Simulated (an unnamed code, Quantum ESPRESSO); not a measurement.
# Work function of Mo(110), 5 layers, part 2 of 6

Aim: the work function of each face of Mo(110), 5 layers, and how it moves with functional, pseudopotentials and boundary condition.

Quantum ESPRESSO 7.5; plane-wave DFT, PBE, GBRV ultrasoft pseudopotentials; cross-check by the unnamed code with PAW datasets.

So far. Step 2 (Relaxation with pw.x): The relaxation lowers the energy by 11 meV an atom. On the free atoms the largest force ends at 0.022 eV/Å.

## 3. Ground state

One self-consistent run gives the Fermi level and the density from which pp.x builds the potential.

Input file scf.in:

```
&control
  prefix = 'scf'
  outdir = './out'
  pseudo_dir = './pseudo'
  calculation = 'scf'
  tprnfor = .true.
/
&system
  ibrav = 0
  nat = 5
  ntyp = 1
  ecutwfc = 40
  ecutrho = 200
  occupations = 'smearing'
  smearing = 'mv'
  degauss = 0.02
/
&electrons
  conv_thr = 1e-07
  mixing_beta = 0.4
  electron_maxstep = 120
  mixing_mode = 'local-TF'
/
ATOMIC_SPECIES
  Mo  95.9500  mo_pbe_v1.uspp.F.UPF
CELL_PARAMETERS angstrom
  2.22738636073762 -1.57500000000000 0.00000000000000
  2.22738636073762 1.57500000000000 0.00000000000000
  0.00000000000000 0.00000000000000 24.90954544295050
ATOMIC_POSITIONS crystal
  Mo  0.000000000000 0.000000000000 0.323400908100
  Mo  0.500000000000 0.500000000000 0.409321888100
  Mo  0.000000000000 0.000000000000 0.500000000000
  Mo  0.500000000000 0.500000000000 0.590678111900
  Mo  0.000000000000 0.000000000000 0.676599091900
K_POINTS automatic
  10 10 1 0 0 0
```

Command:

```bash
$ OMP_NUM_THREADS=1 mpirun -n 4 pw.x -nk 4 -in scf.in > scf.out
```

The log of the run:

```text
[banner, memory and clock lines left out]
Program PWSCF v.7.5 starts
[citation notice left out]

[...]
Message from routine setup:
[...]
bravais-lattice index     =            0
     lattice parameter (alat)  =       5.1551  a.u.
     unit-cell volume          =    1179.4201 (a.u.)^3
     number of atoms/cell      =            5
     number of atomic types    =            1
     number of electrons       =        70.00
     number of Kohn-Sham states=           42
     kinetic-energy cutoff     =      40.0000  Ry
     charge density cutoff     =     200.0000  Ry
     scf convergence threshold =      1.0E-07
     mixing beta               =       0.4000
     number of iterations used =            8  local-TF  mixing
     Exchange-correlation= SLA  PW   PBE  PBE
                           (   1   4   3   4   0   0   0)

[...]
PseudoPot. # 1 for Mo read from file:
     ./pseudo/mo_pbe_v1.uspp.F.UPF
     Pseudo is Ultrasoft + core correction, Zval = 14.0
     Generated by new atomic code, or converted to UPF format
     Using radial grid of  889 points,  6 beta functions with:
                l(1) =   0
                l(2) =   0
                l(3) =   1
                l(4) =   1
                l(5) =   2
                l(6) =   2
     Q(r) pseudized with  6 coefficients,  rinner =    1.000   1.000   1.000
                                                       1.000   1.000

     atomic species   valence    mass     pseudopotential
     Mo               14.00    95.95000     Mo( 1.00)

      8 Sym. Ops., with inversion, found

[...]
number of k points=    31  Marzari-Vanderbilt smearing, width (Ry)=  0.0200
[...]
Dense  grid:    56473 G-vectors     FFT dimensions: (  24,  24, 216)

     Smooth grid:    40267 G-vectors     FFT dimensions: (  24,  24, 192)

     Check: negative core charge=   -0.000001

     Initial potential from superposition of free atoms

     starting charge      69.9947, renormalised to      70.0000

     negative rho (up, down):  3.565E-03 0.000E+00
     Starting wfcs are   65 randomized atomic wfcs

     Self-consistent Calculation

     iteration #  1     ecut=    40.00 Ry     beta= 0.40
     Davidson diagonalization with overlap
     ethr =  1.00E-02,  avg # of iterations =  2.0

     negative rho (up, down):  1.309E-03 0.000E+00

     total energy              =    -696.58900792 Ry
     estimated scf accuracy    <       2.32304757 Ry

     iteration #  2     ecut=    40.00 Ry     beta= 0.40
[...]
negative rho (up, down):  2.437E-04 0.000E+00

[...]
total energy              =    -696.49563361 Ry
     estimated scf accuracy    <       0.91971968 Ry

     iteration #  3     ecut=    40.00 Ry     beta= 0.40
[...]
negative rho (up, down):  7.573E-05 0.000E+00

[...]
total energy              =    -696.50467462 Ry
     estimated scf accuracy    <       0.12997549 Ry

     iteration #  4     ecut=    40.00 Ry     beta= 0.40
[...]
negative rho (up, down):  4.879E-05 0.000E+00

[...]
total energy              =    -696.51940963 Ry
     estimated scf accuracy    <       0.03133110 Ry

     iteration #  5     ecut=    40.00 Ry     beta= 0.40
[...]
negative rho (up, down):  1.128E-05 0.000E+00

[...]
total energy              =    -696.51435382 Ry
     estimated scf accuracy    <       0.01964111 Ry

     iteration #  6     ecut=    40.00 Ry     beta= 0.40
[...]
negative rho (up, down):  2.123E-05 0.000E+00

[...]
total energy              =    -696.51375568 Ry
     estimated scf accuracy    <       0.01161974 Ry

[...]
iteration # 14     ecut=    40.00 Ry     beta= 0.40
[...]
negative rho (up, down):  3.739E-03 0.000E+00

[...]
total energy              =    -696.51249968 Ry
     estimated scf accuracy    <       0.00000050 Ry

     iteration # 15     ecut=    40.00 Ry     beta= 0.40
[...]
negative rho (up, down):  3.714E-03 0.000E+00

[...]
total energy              =    -696.51250010 Ry
     estimated scf accuracy    <       0.00000054 Ry

     iteration # 16     ecut=    40.00 Ry     beta= 0.40
[...]
negative rho (up, down):  3.718E-03 0.000E+00

[...]
total energy              =    -696.51250016 Ry
     estimated scf accuracy    <       0.00000019 Ry

     iteration # 17     ecut=    40.00 Ry     beta= 0.40
[...]
negative rho (up, down):  3.700E-03 0.000E+00

[...]
End of self-consistent calculation

          k = 0.0000 0.0000 0.0000 (  4987 PWs)   bands (ev):

   -54.2154 -54.1608 -54.0455 -53.8473 -53.8444 -28.7846 -28.5583 -28.1140
   -27.9030 -27.8176 -27.7011 -27.6237 -27.5443 -27.5437 -27.5255 -27.5111
   -27.3684 -27.3591 -27.2477 -27.2477   0.2014   1.0931   1.8664   2.1246
     2.1865   3.7879   4.1015   4.7630   5.4019   5.5027   5.6534   5.7980
     5.8506   6.0252   6.2006   6.7934   7.5859   8.2099   8.3766   8.4069
     8.4981   8.5464

          k = 0.0612 0.0866 0.0000 (  5010 PWs)   bands (ev):

   -54.1980 -54.1459 -54.0352 -53.8372 -53.8348 -28.7491 -28.5464 -28.1640
   -27.9511 -27.8145 -27.8035 -27.5987 -27.5960 -27.5855 -27.5651 -27.5487
   -27.4199 -27.4010 -27.2878 -27.2876   0.5163   1.3900   2.1647   2.4269
     2.4971   3.8729   4.1616   4.8014   5.1736   5.3994   5.5290   5.6058
     5.7142   6.0396   6.4082   6.9051   7.2979   7.5285   8.0879   8.1469
     8.4261   8.4656

[...]
the Fermi energy is     7.1412 ev

!    total energy              =    -696.51250019 Ry
     estimated scf accuracy    <          8.5E-09 Ry
     smearing contrib. (-TS)   =      -0.00133166 Ry
     internal energy E=F+TS    =    -696.51116853 Ry

     The total energy is F=E-TS. E is the sum of the following terms:
     one-electron contribution =   -6168.71267787 Ry
     hartree contribution      =    3091.62723572 Ry
     xc contribution           =     -96.61993679 Ry
     ewald contribution        =    2477.19421041 Ry

     convergence has been achieved in  17 iterations

     negative rho (up, down):  3.700E-03 0.000E+00

     Forces acting on atoms (cartesian axes, Ry/au):

     atom    1 type  1   force =     0.00000000    0.00000000    0.00086731
     atom    2 type  1   force =     0.00000000    0.00000000    0.00062112
     atom    3 type  1   force =     0.00000000    0.00000000    0.00000000
     atom    4 type  1   force =     0.00000000    0.00000000   -0.00062112
     atom    5 type  1   force =     0.00000000    0.00000000   -0.00086731

     Total force =     0.001509     Total SCF correction =     0.000193
     SCF correction compared to forces is large: reduce conv_thr to get better values

[...]
```

The run needed 17 iterations to bring the estimated error under 1e-07 Ry; the largest force on any atom, held or free, is 0.02 eV/Å.

## 4. Potential by pp.x

The vacuum level is read from the electrostatic potential (plot_num = 11), averaged over planes.

Input file pot.in:

```
&inputpp
  prefix = 'scf'
  outdir = './out'
  filplot = 'pot.dat'
  plot_num = 11
/
```

Command:

```bash
$ OMP_NUM_THREADS=1 mpirun -n 4 pp.x -in pot.in > pot.out
```

The log of the run:

```text
[banner, memory and clock lines left out]
Program POST-PROC v.7.5 starts

          URL

     ./out/scf.save/

     IMPORTANT: XC functional enforced from input :
     Exchange-correlation= PBE
                           (   1   4   3   4   0   0   0)
     Any further DFT definition will be discarded
     Please, verify this is what you really want

     Check: negative core charge=   -0.000001

     negative rho (up, down):  3.700E-03 0.000E+00

     Calling punch_plot, plot_num =  11
     Writing data to file  pot.dat
     Message from routine chdens:
     namelist plot not found or invalid, exiting
```

Numbers from this step:

```
work function of the upper face                                       : 4.558 eV
slope of the potential above                                          : 7.78e-4 eV/Å
upper vacuum line continued to the top atoms, over the Fermi level    : 4.553 eV
work function of the lower face                                       : 4.558 eV
slope of the potential below                                          : -5.31e-4 eV/Å
lower vacuum line continued to the bottom atoms, over the Fermi level : 4.555 eV
```

The potential energy, planar mean oscillates, so the rows of the table below give means over windows of 2.19 Å about each position, cut where the curve ends. Its maxima inside the range that stand out by 2 % of the span (Å: eV): 9.1: -3.01, 11.3: -2.02, 13.6: -2.02, 15.8: -3.01. Its minima: 8.1: -34.3, 10.1: -34.5, 12.5: -34.7, 14.8: -34.5, 16.8: -34.3.

Electrostatic potential energy of an electron; zero at the Fermi level. Table of potential energy, planar mean by z; means over each step:

```tsv
z (Å)	potential energy, planar mean (eV)
1.09	4.56
3.29	4.56
5.48	4.18
7.67	-15.1
9.86	-16.8
12.05	-16.3
14.24	-16.3
16.43	-16.7
18.62	2.02
20.81	4.54
23.00	4.56
```

Electrostatic potential energy in the ca plane at fractional y = 0.000, with atoms of Mo within 0.2 Å of it. With pseudopotentials it is smooth inside the atoms' cores, unlike the true potential.

Ten even steps from '0' (-135 eV) to '9' (5 eV), each cell a mean:
```
99997301589999997301589999997201689999999999
99998645799999998645799999998645899999999999
99999888999999999888999999999888999999999999
99999999999999999999999999999999999999999999
99999999999999999999999999999999999999999999
99999767899999999767899999999767899999999999
99998412699999998412699999998412689999999999
99997100489999997100489999997100589999999999
```
Columns run along c (16.0 Å, from fractional 0.24 to 0.88 of the cell; values clipped at the 3rd and 97th percentile), rows up along a (2.7 Å). Atoms in or near the plane, at fractional coordinates: Mo at (0.32, 0.00), Mo at (0.50, 0.00), Mo at (0.68, 0.00).

The vacuum is flat to 0.8 meV/Å, so its level is well defined. Inside the slab the curve depends on the local part of the pseudopotentials; only the vacuum level has a meaning of its own.

## 5. Macroscopic average

average.x takes the planar mean and smooths it over a window of one repeat.

Input file avg.in:

```
1
pot.dat
1.0
447
3
4.2091501955
```

Command:

```bash
$ OMP_NUM_THREADS=1 average.x < avg.in > avg.out
```

The log of the run:

```text
[banner, memory and clock lines left out]
Program AVERAGE v.7.5 starts

          URL

     Reading header from file  pot.dat
     Reading data from file  pot.dat
     Output written to file avg.dat

[...]
```

Read from the output:

```
average.x's running mean inside the slab, on the run's own zero                  : -8.909 eV
mean potential by an exact Fourier window inside the slab, on the run's own zero : -8.921 eV
```

Electrostatic potential energy of an electron; zero at the Fermi level; window 2.2274 Å. Potential energy against z:

```tsv
z (Å)	planar mean (eV)	running mean (eV)
0.0	4.56	4.56
0.5	4.56	4.56
1.0	4.56	4.56
1.5	4.56	4.56
2.0	4.56	4.56
2.5	4.56	4.56
3.0	4.56	4.56
3.5	4.56	4.55
4.0	4.55	4.55
4.5	4.54	4.52
5.0	4.51	4.43
5.5	4.40	4.17
6.0	4.05	3.33
6.5	2.94	0.397
7.0	-0.530	-7.18
7.5	-13.9	-14.1
8.0	-33.9	-16.3
8.5	-19.4	-16.7
9.0	-3.52	-17.1
9.5	-8.72	-17.1
10.0	-31.1	-16.8
10.5	-26.7	-16.5
11.0	-5.38	-15.7
11.5	-2.89	-15.4
12.0	-19.1	-16.3
12.5	-34.4	-16.6
13.0	-14.7	-16.2
13.5	-2.28	-15.4
14.0	-8.05	-15.9
14.5	-30.4	-16.6
15.0	-27.5	-16.8
15.5	-6.08	-17.1
16.0	-4.60	-17.1
16.5	-23.9	-16.6
17.0	-32.3	-16.1
17.5	-10.0	-13.3
18.0	0.439	-5.58
18.5	3.25	1.25
19.0	4.14	3.56
19.5	4.43	4.24
20.0	4.52	4.46
20.5	4.55	4.53
21.0	4.55	4.55
21.5	4.56	4.55
22.0	4.56	4.56
22.5	4.56	4.56
23.0	4.56	4.56
23.5	4.56	4.56
24.0	4.56	4.56
24.5	4.56	4.56
```

Where the running mean is not flat inside, average.x's window, rounded to the grid, doesn't match the spacings there.

## 6. Density by pp.x

plot_num = 0 writes the valence density.

Input file rho.in:

```
&inputpp
  prefix = 'scf'
  outdir = './out'
  filplot = 'rho.dat'
  plot_num = 0
/
```

Command:

```bash
$ OMP_NUM_THREADS=1 mpirun -n 4 pp.x -in rho.in > rho.out
```

The log of the run:

```text
[banner, memory and clock lines left out]
Program POST-PROC v.7.5 starts

          URL

     ./out/scf.save/

     IMPORTANT: XC functional enforced from input :
     Exchange-correlation= PBE
                           (   1   4   3   4   0   0   0)
     Any further DFT definition will be discarded
     Please, verify this is what you really want

     Check: negative core charge=   -0.000001

     negative rho (up, down):  3.700E-03 0.000E+00

     Calling punch_plot, plot_num =   0
     Writing data to file  rho.dat
     Message from routine chdens:
     namelist plot not found or invalid, exiting
```

Read from the output:

- electrons by integration: 70.00 e

Mean over planes. Valence density, planar mean against z:

z (Å), valence density, planar mean (e/Å³) and a bar:
```
      3.5       0.00 
      4.0       0.00 
      4.5       0.00 
      5.0       0.00 
      5.5       0.00 
      6.0       0.01 
      6.5       0.05 #
      7.0       0.16 ###
      7.5       0.84 #################
      8.0       1.48 ##############################
      8.5       1.14 #######################
      9.0       0.38 ########
      9.5       0.60 ############
     10.0       1.45 #############################
     10.5       1.38 ############################
     11.0       0.44 #########
     11.5       0.34 #######
     12.0       1.11 #######################
     12.5       1.48 ##############################
     13.0       0.89 ##################
     13.5       0.32 ######
     14.0       0.55 ###########
     14.5       1.44 #############################
     15.0       1.40 ############################
     15.5       0.49 ##########
     16.0       0.43 #########
     16.5       1.32 ###########################
     17.0       1.47 ##############################
     17.5       0.62 #############
     18.0       0.12 ###
     18.5       0.04 #
     19.0       0.01 
     19.5       0.00 
     20.0       0.00 
     20.5       0.00 
     21.0       0.00
```

Valence density in the ca plane at fractional y = 0.000, with atoms of Mo within 0.2 Å of it. It is the smooth field of the valence electrons, not physical close to the nuclei.

Ten even steps from '0' (0.0 e/Å³) to '9' (5.1 e/Å³), each cell a mean:
```
00002889510000002889510000002989500000000000
00001476200000001476200000001476200000000000
00000111000000000111000000000111000000000000
00000000000000000000000000000000000000000000
00000011000000000010000000000011000000000000
00000243100000000243100000001243100000000000
00002799410000002799410000002799400000000000
00003937710000003938610000003938610000000000
```
Columns run along c (16.0 Å, from fractional 0.24 to 0.88 of the cell), rows up along a (2.7 Å). Atoms in or near the plane, at fractional coordinates: Mo at (0.32, 0.00), Mo at (0.50, 0.00), Mo at (0.68, 0.00).

The density integrates to 70.000 electrons, as the 70 of the input ask.

(Part 2 of 6 ends here.)

[Logs are printed without paths, hosts, clocks, repeated set-up lines and the standing remarks that a program may print on its own settings, such as how far it seeks lower states.]

[Hosts, paths, dates, database ids (printed as entryN), source tags and the programs' standing remarks are cut or masked in the printed files.]

[Maps of the electrostatic potential energy from the unnamed code leave out the sawtooth potential of an applied field or a dipole correction, so their vacuum need not be flat; planar profiles and work functions include it.]
